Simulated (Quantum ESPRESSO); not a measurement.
# 1T-HfSSe, 1 layer: a series in biaxial strain, part 6 of 7

Wanted: a table for 1T-HfSSe, 1 layer against biaxial strain, and what can be fitted to it.

Quantum ESPRESSO 7.5; plane-wave DFT, PBE, GBRV ultrasoft pseudopotentials.

So far. Step 6 (Bands along a path, -4 %): Along this path the valence top lies at Γ and the conduction bottom at M. Step 7 (Relaxation with pw.x, -3 %): The relaxation lowers the energy by 10 meV an atom.

## Step 9: Relaxing the ions, 3 %

File m7.relax.in:

```
&control
  prefix = 'm7.relax'
  outdir = './out'
  pseudo_dir = './pseudo'
  nstep = 40
  forc_conv_thr = 0.0003
  calculation = 'relax'
  tstress = .true.
/
&system
  ibrav = 0
  nat = 3
  ntyp = 3
  ecutwfc = 50
  ecutrho = 250
  occupations = 'smearing'
  smearing = 'fd'
  degauss = 0.002
/
&electrons
  conv_thr = 1e-09
  mixing_beta = 0.4
  electron_maxstep = 120
  mixing_mode = 'plain'
/
&ions
/
ATOMIC_SPECIES
  Se  78.9710  se_pbe_v1.uspp.F.UPF
  Hf  178.4900  hf_pbe_v1.uspp.F.UPF
  S   32.0600  s_pbe_v1.4.uspp.F.UPF
CELL_PARAMETERS angstrom
  3.82503895974000 0.00000000000000 0.00000000000000
  -1.91251947987000 3.31258090910000 0.00000000000000
  0.00000000000000 0.00000000000000 18.36212157500000
ATOMIC_POSITIONS crystal
  Se  0.666666666700 0.333333333300 0.418020281900
  Hf  0.000000000000 0.000000000000 0.506512135400
  S   0.333333333300 0.666666666700 0.582076402300
K_POINTS automatic
  12 12 1 0 0 0
```

Started as:

```console
> OMP_NUM_THREADS=1 mpirun -n 4 pw.x -nk 4 -in m7.relax.in > m7.relax.out
```

What it wrote:

```text
[banner, memory and clock lines left out]
Program PWSCF v.7.5 starts
[...]
Message from routine setup:
[...]
number of electrons       =        24.00
     number of Kohn-Sham states=           16
     kinetic-energy cutoff     =      50.0000  Ry
     charge density cutoff     =     250.0000  Ry
[...]
number of k points=    19  Fermi-Dirac smearing, width (Ry)=  0.0020
[...]
Dense  grid:   104839 G-vectors     FFT dimensions: (  40,  40, 180)
[...]
negative rho (up, down):  1.196E-01 0.000E+00
     Starting wfcs are   21 randomized atomic wfcs
[...]
negative rho (up, down):  1.157E-01 0.000E+00
[...]
estimated scf accuracy    <       1.14866867 Ry
[...]
negative rho (up, down):  1.150E-01 0.000E+00
[...]
estimated scf accuracy    <       0.20650168 Ry
[...]
negative rho (up, down):  1.157E-01 0.000E+00
[...]
estimated scf accuracy    <       0.02567224 Ry
[...]
negative rho (up, down):  1.168E-01 0.000E+00
[...]
estimated scf accuracy    <       0.00711176 Ry
[...]
negative rho (up, down):  1.169E-01 0.000E+00
[...]
estimated scf accuracy    <       0.00395587 Ry
[...]
negative rho (up, down):  1.171E-01 0.000E+00
[...]
estimated scf accuracy    <       0.00081184 Ry
[...]
negative rho (up, down):  1.173E-01 0.000E+00
[...]
estimated scf accuracy    <       0.00130218 Ry
[...]
negative rho (up, down):  1.173E-01 0.000E+00
[...]
estimated scf accuracy    <       0.00000325 Ry
[...]
negative rho (up, down):  1.173E-01 0.000E+00
[...]
estimated scf accuracy    <       0.00000086 Ry
[...]
negative rho (up, down):  1.173E-01 0.000E+00
[...]
estimated scf accuracy    <       0.00000015 Ry
[...]
negative rho (up, down):  1.173E-01 0.000E+00
[...]
estimated scf accuracy    <       0.00000006 Ry
[...]
negative rho (up, down):  1.173E-01 0.000E+00
[...]
estimated scf accuracy    <          1.7E-09 Ry
[...]
negative rho (up, down):  1.173E-01 0.000E+00
[...]
the Fermi energy is    -1.3812 ev
!    total energy              =    -226.98321432 Ry
     estimated scf accuracy    <          1.6E-10 Ry
     smearing contrib. (-TS)   =      -0.00000000 Ry
     internal energy E=F+TS    =    -226.98321432 Ry
[...]
one-electron contribution =    -582.28912529 Ry
     hartree contribution      =     290.75437359 Ry
     xc contribution           =    -113.75576442 Ry
     ewald contribution        =     178.30730179 Ry
     convergence has been achieved in  13 iterations
     negative rho (up, down):  1.173E-01 0.000E+00
[...]
Total force =     0.027197     Total SCF correction =     0.000035
[...]
negative rho (up, down):  1.173E-01 0.000E+00
[...]
negative rho (up, down):  1.173E-01 0.000E+00
[...]
negative rho (up, down):  1.173E-01 0.000E+00
[...]
estimated scf accuracy    <       0.00004977 Ry
[...]
negative rho (up, down):  1.173E-01 0.000E+00
[...]
estimated scf accuracy    <       0.00002516 Ry
[...]
negative rho (up, down):  1.173E-01 0.000E+00
[...]
estimated scf accuracy    <       0.00000241 Ry
[...]
negative rho (up, down):  1.173E-01 0.000E+00
[...]
estimated scf accuracy    <       0.00000056 Ry
[...]
negative rho (up, down):  1.173E-01 0.000E+00
[...]
estimated scf accuracy    <       0.00000008 Ry
[...]
negative rho (up, down):  1.173E-01 0.000E+00
[...]
estimated scf accuracy    <          5.5E-09 Ry
[...]
negative rho (up, down):  1.173E-01 0.000E+00
[...]
the Fermi energy is    -1.3531 ev
!    total energy              =    -226.98388191 Ry
     estimated scf accuracy    <          9.4E-10 Ry
     smearing contrib. (-TS)   =      -0.00000000 Ry
     internal energy E=F+TS    =    -226.98388191 Ry
[...]
one-electron contribution =    -583.84633342 Ry
     hartree contribution      =     291.53784527 Ry
     xc contribution           =    -113.76688449 Ry
     ewald contribution        =     179.09149072 Ry
     convergence has been achieved in   7 iterations
     negative rho (up, down):  1.173E-01 0.000E+00
[...]
Total force =     0.021882     Total SCF correction =     0.000088
[...]
negative rho (up, down):  1.173E-01 0.000E+00
[...]
WARNING: bfgs curvature condition failed, Theta= 0.994
[...]
negative rho (up, down):  1.173E-01 0.000E+00
[...]
negative rho (up, down):  1.173E-01 0.000E+00
[...]
estimated scf accuracy    <       0.00006166 Ry
[...]
negative rho (up, down):  1.173E-01 0.000E+00
[...]
estimated scf accuracy    <       0.00002889 Ry
[...]
negative rho (up, down):  1.173E-01 0.000E+00
[...]
estimated scf accuracy    <       0.00000277 Ry
[...]
negative rho (up, down):  1.173E-01 0.000E+00
[...]
estimated scf accuracy    <       0.00000071 Ry
[...]
negative rho (up, down):  1.173E-01 0.000E+00
[...]
estimated scf accuracy    <       0.00000011 Ry
[...]
negative rho (up, down):  1.173E-01 0.000E+00
[...]
estimated scf accuracy    <          7.0E-09 Ry
[...]
negative rho (up, down):  1.173E-01 0.000E+00
[...]
estimated scf accuracy    <          9.5E-10 Ry
[...]
negative rho (up, down):  1.173E-01 0.000E+00
[...]
estimated scf accuracy    <          1.4E-10 Ry
[...]
negative rho (up, down):  1.173E-01 0.000E+00
[...]
the Fermi energy is    -1.3902 ev
!    total energy              =    -226.98445061 Ry
     estimated scf accuracy    <          4.5E-11 Ry
     smearing contrib. (-TS)   =      -0.00000000 Ry
     internal energy E=F+TS    =    -226.98445061 Ry
[...]
one-electron contribution =    -585.56559901 Ry
     hartree contribution      =     292.40322663 Ry
     xc contribution           =    -113.77923830 Ry
     ewald contribution        =     179.95716007 Ry
     convergence has been achieved in   9 iterations
     negative rho (up, down):  1.173E-01 0.000E+00
[...]
Total force =     0.015985     Total SCF correction =     0.000018
[...]
negative rho (up, down):  1.173E-01 0.000E+00
[...]
negative rho (up, down):  1.173E-01 0.000E+00
[...]
negative rho (up, down):  1.173E-01 0.000E+00
[...]
estimated scf accuracy    <       0.00013849 Ry
[...]
negative rho (up, down):  1.173E-01 0.000E+00
[...]
estimated scf accuracy    <       0.00006227 Ry
[...]
negative rho (up, down):  1.173E-01 0.000E+00
[...]
estimated scf accuracy    <       0.00000572 Ry
[...]
negative rho (up, down):  1.173E-01 0.000E+00
[...]
estimated scf accuracy    <       0.00000177 Ry
[...]
negative rho (up, down):  1.173E-01 0.000E+00
[...]
estimated scf accuracy    <       0.00000028 Ry
[...]
negative rho (up, down):  1.173E-01 0.000E+00
[...]
estimated scf accuracy    <       0.00000002 Ry
[...]
negative rho (up, down):  1.173E-01 0.000E+00
[...]
estimated scf accuracy    <          3.0E-09 Ry
[...]
negative rho (up, down):  1.173E-01 0.000E+00
[...]
estimated scf accuracy    <          2.7E-10 Ry
[...]
negative rho (up, down):  1.173E-01 0.000E+00
[...]
the Fermi energy is    -1.3478 ev
!    total energy              =    -226.98496990 Ry
     estimated scf accuracy    <          5.1E-11 Ry
     smearing contrib. (-TS)   =      -0.00000000 Ry
     internal energy E=F+TS    =    -226.98496990 Ry
[...]
one-electron contribution =    -588.14710203 Ry
     hartree contribution      =     293.70277270 Ry
     xc contribution           =    -113.79793203 Ry
     ewald contribution        =     181.25729145 Ry
     convergence has been achieved in   9 iterations
     negative rho (up, down):  1.173E-01 0.000E+00
[...]
Total force =     0.007016     Total SCF correction =     0.000016
[...]
negative rho (up, down):  1.173E-01 0.000E+00
[...]
negative rho (up, down):  1.173E-01 0.000E+00
[...]
negative rho (up, down):  1.173E-01 0.000E+00
[...]
estimated scf accuracy    <       0.00008303 Ry
[...]
negative rho (up, down):  1.173E-01 0.000E+00
[...]
estimated scf accuracy    <       0.00003356 Ry
[...]
negative rho (up, down):  1.173E-01 0.000E+00
[...]
estimated scf accuracy    <       0.00000324 Ry
[...]
negative rho (up, down):  1.173E-01 0.000E+00
[...]
estimated scf accuracy    <       0.00000106 Ry
[...]
negative rho (up, down):  1.173E-01 0.000E+00
[...]
estimated scf accuracy    <       0.00000015 Ry
[...]
negative rho (up, down):  1.173E-01 0.000E+00
[...]
estimated scf accuracy    <          9.8E-09 Ry
[...]
negative rho (up, down):  1.173E-01 0.000E+00
[...]
estimated scf accuracy    <          1.1E-09 Ry
[...]
negative rho (up, down):  1.173E-01 0.000E+00
[...]
estimated scf accuracy    <          8.6E-11 Ry
[...]
negative rho (up, down):  1.173E-01 0.000E+00
[...]
the Fermi energy is    -1.3154 ev
!    total energy              =    -226.98509244 Ry
     estimated scf accuracy    <          2.6E-11 Ry
     smearing contrib. (-TS)   =      -0.00000000 Ry
     internal energy E=F+TS    =    -226.98509244 Ry
[...]
one-electron contribution =    -590.16462986 Ry
     hartree contribution      =     294.71864969 Ry
     xc contribution           =    -113.81266179 Ry
     ewald contribution        =     182.27354951 Ry
     convergence has been achieved in   9 iterations
     negative rho (up, down):  1.173E-01 0.000E+00
[...]
Total force =     0.000099     Total SCF correction =     0.000012
[...]
negative rho (up, down):  1.173E-01 0.000E+00
[...]
negative rho (up, down):  1.173E-01 0.000E+00
[...]
negative rho (up, down):  1.173E-01 0.000E+00
[...]
estimated scf accuracy    <       0.00000001 Ry
[...]
negative rho (up, down):  1.173E-01 0.000E+00
[...]
estimated scf accuracy    <       0.00000001 Ry
[...]
negative rho (up, down):  1.173E-01 0.000E+00
[...]
estimated scf accuracy    <          5.3E-10 Ry
[...]
negative rho (up, down):  1.173E-01 0.000E+00
[...]
estimated scf accuracy    <          1.3E-10 Ry
[...]
negative rho (up, down):  1.173E-01 0.000E+00
[...]
estimated scf accuracy    <          1.1E-11 Ry
[...]
negative rho (up, down):  1.173E-01 0.000E+00
[...]
the Fermi energy is    -1.3161 ev
!    total energy              =    -226.98509246 Ry
     estimated scf accuracy    <          9.9E-13 Ry
     smearing contrib. (-TS)   =      -0.00000000 Ry
     internal energy E=F+TS    =    -226.98509246 Ry
[...]
one-electron contribution =    -590.14095672 Ry
     hartree contribution      =     294.70675138 Ry
     xc contribution           =    -113.81248932 Ry
     ewald contribution        =     182.26160220 Ry
     convergence has been achieved in   6 iterations
     negative rho (up, down):  1.173E-01 0.000E+00
[...]
Total force =     0.000030     Total SCF correction =     0.000003
[...]
negative rho (up, down):  1.173E-01 0.000E+00
[...]
```

Elapsed: 2.8 min, on 4 MPI ranks of Arm Neoverse V1, shared host; peak memory 1.1 GiB; 11 min of CPU time.

The steps of the relaxation:

```csv
step,energy less that of the first step (eV),largest force (eV/Å)
1,0.0000,0.5101
2,-0.0091,0.4090
3,-0.0168,0.2980
4,-0.0239,0.1301
5,-0.0256,0.0021
6,-0.0256,0.0006
```

The atoms that moved most (Å):

```csv
atom,dx,dy,dz,length
S3,0.000,0.000,-0.053,0.053
Se1,0.000,0.000,0.050,0.050
```

Final coordinates:

```
CELL_PARAMETERS angstrom
3.82504 0.00000 0.00000
-1.91252 3.31258 0.00000
0.00000 0.00000 18.36212
ATOMIC_POSITIONS crystal
Se 0.66667 0.33333 0.42073
Hf 0.00000 0.00000 0.50667
S 0.33333 0.66667 0.57921
```

The relaxation lowers the energy by 9 meV an atom.

Read from the output:

```
free energy  : -3088.2895 eV
Fermi energy : -1.316 eV
```

## Step 10: Ground state, 3 %

File m7.scf.in:

```
&control
  prefix = 'm7.scf'
  outdir = './out'
  pseudo_dir = './pseudo'
  calculation = 'scf'
  tprnfor = .true.
  tefield = .true.
  dipfield = .true.
/
&system
  ibrav = 0
  nat = 3
  ntyp = 3
  ecutwfc = 40
  ecutrho = 200
  occupations = 'smearing'
  smearing = 'fd'
  degauss = 0.002
  edir = 3
  emaxpos = 0.97
  eopreg = 0.04
  eamp = 0.0
  nbnd = 16
/
&electrons
  conv_thr = 1e-09
  mixing_beta = 0.4
  electron_maxstep = 120
  mixing_mode = 'plain'
/
ATOMIC_SPECIES
  Se  78.9710  se_pbe_v1.uspp.F.UPF
  Hf  178.4900  hf_pbe_v1.uspp.F.UPF
  S   32.0600  s_pbe_v1.4.uspp.F.UPF
CELL_PARAMETERS angstrom
  3.82503895974000 0.00000000000000 0.00000000000000
  -1.91251947987000 3.31258090910000 0.00000000000000
  0.00000000000000 0.00000000000000 18.36212157500000
ATOMIC_POSITIONS crystal
  Se  0.666666666700 0.333333333300 0.420733739300
  Hf  0.000000000000 0.000000000000 0.506669923100
  S   0.333333333300 0.666666666700 0.579205157100
K_POINTS automatic
  12 12 1 0 0 0
```

Started as:

```console
> OMP_NUM_THREADS=1 mpirun -n 4 pw.x -nk 4 -in m7.scf.in > m7.scf.out
```

What it wrote:

```text
[banner, memory and clock lines left out]
Program PWSCF v.7.5 starts
[...]
number of electrons       =        24.00
     number of Kohn-Sham states=           16
     kinetic-energy cutoff     =      40.0000  Ry
     charge density cutoff     =     200.0000  Ry
[...]
number of k points=    74  Fermi-Dirac smearing, width (Ry)=  0.0020
[...]
Dense  grid:    75001 G-vectors     FFT dimensions: (  36,  36, 160)
[...]
negative rho (up, down):  1.169E-01 0.000E+00
[...]
Starting wfcs are   21 randomized atomic wfcs
[...]
negative rho (up, down):  1.127E-01 0.000E+00
[...]
estimated scf accuracy    <       1.16480337 Ry
[...]
negative rho (up, down):  1.121E-01 0.000E+00
[...]
estimated scf accuracy    <       0.21447026 Ry
[...]
negative rho (up, down):  1.124E-01 0.000E+00
[...]
estimated scf accuracy    <       0.11052351 Ry
[...]
negative rho (up, down):  1.128E-01 0.000E+00
[...]
estimated scf accuracy    <       0.06271715 Ry
[...]
negative rho (up, down):  1.135E-01 0.000E+00
[...]
estimated scf accuracy    <       0.00252344 Ry
[...]
negative rho (up, down):  1.137E-01 0.000E+00
[...]
estimated scf accuracy    <       0.00074659 Ry
[...]
negative rho (up, down):  1.139E-01 0.000E+00
[...]
estimated scf accuracy    <       0.00019947 Ry
[...]
negative rho (up, down):  1.139E-01 0.000E+00
[...]
estimated scf accuracy    <       0.00001696 Ry
[...]
negative rho (up, down):  1.139E-01 0.000E+00
[...]
estimated scf accuracy    <       0.00000224 Ry
[...]
negative rho (up, down):  1.139E-01 0.000E+00
[...]
estimated scf accuracy    <       0.00000097 Ry
[...]
negative rho (up, down):  1.139E-01 0.000E+00
[...]
estimated scf accuracy    <       0.00000003 Ry
[...]
negative rho (up, down):  1.139E-01 0.000E+00
[...]
Total length         33.3114 bohr
[...]
estimated scf accuracy    <          1.6E-09 Ry
[...]
negative rho (up, down):  1.139E-01 0.000E+00
[...]
Computed dipole along edir(3) :
        Dipole                0.0115 Ry au,          0.0292 Debye
        Dipole field          0.0001 Ry au,
        Potential amp.       -0.0061 Ry
        Total length         33.3114 bohr
[...]
the Fermi energy is    -1.3260 ev
!    total energy              =    -226.98449102 Ry
     estimated scf accuracy    <          3.1E-10 Ry
     smearing contrib. (-TS)   =      -0.00000000 Ry
     internal energy E=F+TS    =    -226.98449102 Ry
[...]
one-electron contribution =    -590.12570050 Ry
     hartree contribution      =     294.69536169 Ry
     xc contribution           =    -113.81575545 Ry
     ewald contribution        =     182.26160218 Ry
     electric field correction =       0.00000105 Ry
     convergence has been achieved in  13 iterations
     negative rho (up, down):  1.139E-01 0.000E+00
[...]
Total force =     0.000133     Total SCF correction =     0.000051
[...]
```

The job ended after 64 s (4 MPI ranks; peak memory 0.9 GiB; 4.3 min of CPU time).

Read from the output:

| Property | Result |
| --- | --- |
| free energy | -3088.2813 eV |
| Fermi energy | -1.326 eV |
| dipole along the normal | 0.006079 e·Å |
| valence top, on the run's zero | -1.953 eV |
| conduction bottom, on the run's zero | -0.7338 eV |
| gap by band count | 1.219 eV |

[end of part 6 of 7]

[Logs are printed without paths, hosts, clocks, repeated set-up lines and the standing remarks that a program may print on its own settings, such as how far it seeks lower states.]

[Hosts, paths, dates, database ids (printed as entryN), source tags and the programs' standing remarks are cut or masked in the printed files.]

[Maps of the electrostatic potential energy from the unnamed code leave out the sawtooth potential of an applied field or a dipole correction, so their vacuum need not be flat; planar profiles and work functions include it.]
